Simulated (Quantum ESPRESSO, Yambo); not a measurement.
AlAs (honeycomb monolayer), treated twice.

The cell holds 2 atoms: 1 Al and 1 As. Its edges and angles: a = 4.059 Å, b = 4.059 Å, c = 14.000 Å, α = 90.0°, β = 90.0°, γ = 120.0°. Vacuum lies along c.

```xyz
2
Lattice="4.0593 0.0000 0.0000 -2.0297 3.5155 0.0000 0.0000 0.0000 14.0000" Properties=species:S:1:pos:R:3
Al    0.0000    2.3436    6.7799
As    2.0297    1.1718    7.2201
```

The structure was relaxed with PBE. The runs that relaxed it are not among those shown.

The first (Yambo, G0W0 on PBE, norm-conserving files, 6×6×1 mesh, 69 bands, screening to 74.8 eV, Godby-Needs plasmon pole) moved the gap on the mesh from 1.69 eV to 3.11 eV.

Question: What gap does the second give (Yambo, evGW on PBE, norm-conserving files, 6×6×1 mesh, 69 bands, screening to 74.8 eV, Godby-Needs plasmon pole, carried to self-consistency)?

3.79 eV, that is +0.69 eV from the first. Updating W too weakens the screening and widens the gap further.

The many-body steps are scalar-relativistic: spin-orbit coupling is not in them.

Measured cost of this study's runs, whether or not they are used above (PBE, AlAs, 2 atoms, cutoff 100 Ry), all on 4 MPI ranks of Arm Neoverse V1, shared host:

| program | run | k-mesh | bands | runs | wall time |
| --- | --- | --- | --- | --- | --- |
| Quantum ESPRESSO's pw.x | SCF | 9×9×1 | – | 1 | 29 s |
| Quantum ESPRESSO's pw.x | states at fixed density | 6×6×1 | 69 | 1 | 32 s |

Each time is that of one step. Some steps read the files of earlier runs, which need not all be listed here.

[Paths, hosts, dates, memory and timing lines, banners, echoed tables and standing remarks are left out of the program output.]

[Logs are printed without paths, hosts, clocks, repeated set-up lines and the standing remarks that a program may print on its own settings, such as how far it seeks lower states.]

[Runs of the session that timed out or met a known fault of the program may be left out.]

[Hosts, paths, dates, database ids (printed as entryN), source tags and the programs' standing remarks are cut or masked in the printed files.]

[This study's Quantum ESPRESSO runs used version 7.5.]
